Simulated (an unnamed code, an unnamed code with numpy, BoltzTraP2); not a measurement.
## MgZnTe2 (invented, CuAu-ordered zincblende type): |S| of electrons against n = N_ionised, fitted and tested on a withheld row

System: MgZnTe2 (invented, CuAu-ordered zincblende type), 1 Mg, 1 Zn and 2 Te in the cell, space group P-4m2. Cell as run: a = 4.400, b = 4.400, c = 6.319 Å, angles 90.0, 90.0, 90.0°, 4 atoms. From the study “What limits the mobility in MgZnTe2 (invented, CuAu-ordered zincblende type)”.

Method: DFT PBEsol, scalar-relativistic, plane waves, PAW (unnamed code). Settings shared by all rows: cutoff 420 eV. The relaxation-time mobilities include in-scattering, computed again from the inputs after a first pass without it. The continuum model cannot tell whether a carrier traps itself on a few atoms, as holes do in many halides and oxides. Two models stand side by side: the polaron model dresses the carrier and counts polar modes alone, while the relaxation-time model keeps the bare mass and adds acoustic and impurity scattering, so their mobilities need not agree. Hellwarth's formula also reads low where kT is well under the phonon energy, by about 3kT/2ħω. These are closed-form models on parabolic, isotropic bands, good for trends.

Parabolic valleys; elastic rates added, polar scattering with in-scattering (Rode's ladder).

The table, with one value held back:

| n = N_ionised (cm⁻³) | \|S\| of electrons (μV/K) |
| --- | --- |
| 1.000e15 | 799 |
| 1.000e16 | 605 |
| 1.000e17 | ? |
| 1.000e18 | 253 |
| 1.000e19 | 100 |
| 1.000e20 | 26 |

What |S| of electrons should the row at n = N_ionised = 1.000e17 cm⁻³ hold? Fit a suitable law to the other rows.

**Law.** For a non-degenerate semiconductor the Seebeck coefficient moves by (k/e) ln 10 = 198 μV/K for each decade of carriers, a straight line in log10 n. Only rows with |S| over 200 μV/K (a picked bound, near the onset of degeneracy) and past any maximum of |S| are used. In symbols, S = c0 + c1 log10 n, with |S| of electrons in μV/K.

**Fit.** Least squares on 3 rows: the means are 16.3333 for log10 n and 552.333 for the value; the sums about the means are Sxx = 4.66667 and Sxy = -845.333. So c1 = Sxy/Sxx = -181.14 and c0 = 552.333 − c1 × 16.3333 = 3511.

| n = N_ionised (cm⁻³) | log10 n | computed | fit | computed − fit |
| --- | --- | --- | --- | --- |
| 1.000e15 | 15 | 799 | 793.9 | 5.1 |
| 1.000e16 | 16 | 605 | 612.8 | -7.8 |
| 1.000e18 | 18 | 253 | 250.5 | 2.5 |

The slope is -181 μV/K a decade, 91 % of the non-degenerate 198.

**Prediction.** At n = N_ionised = 1.000e17 cm⁻³, log10 n = 17, so the law predicts 431.6 μV/K. The computed value is 424 μV/K, 7.6 below the prediction (1.8 % of it). The row lies between fitted rows, so this is an interpolation.

Measured cost of this study's runs, whether or not they are used above (PBEsol, MgZnTe2, 4 atoms), all on 2 threads of Intel Xeon Platinum 8259CL at 2.50GHz (Skylake/Cascade Lake), shared host:

| program | run | k-mesh | cutoff | dense mesh | runs | wall time |
| --- | --- | --- | --- | --- | --- | --- |
| unnamed code | SCF | 4×4×4 | 420 eV | – | 1 | 3.8 s |
| unnamed code | cell relaxation | 4×4×4 | 420 eV | – | 1 | 15 s |
| unnamed code | cell relaxation | 6×6×6 | 420 eV | – | 2 | 37 to 44 s each |
| unnamed code | SCF, dense-mesh levels and bands, from a saved state | 6×6×6 | 420 eV | 14×14×10 | 1 | 43 s |
| unnamed code | SCF and states at listed k-points, from a saved state | 6×6×6 | 420 eV | – | 3 | 10 to 41 s each |
| BoltzTraP2 | BoltzTraP2 interpolation and integration | – | – | 14×14×10 | 1 | 8 s |
| unnamed code | relaxation of atoms and states at listed k-points | 6×6×4 | 420 eV | – | 6 | 20 to 45 s each |
| unnamed code | DFPT phonons | 6×6×6 | 420 eV | – | 1 | 5 min |

[Hosts, paths, dates, database ids (printed as entryN), source tags and the programs' standing remarks are cut or masked in the printed files.]
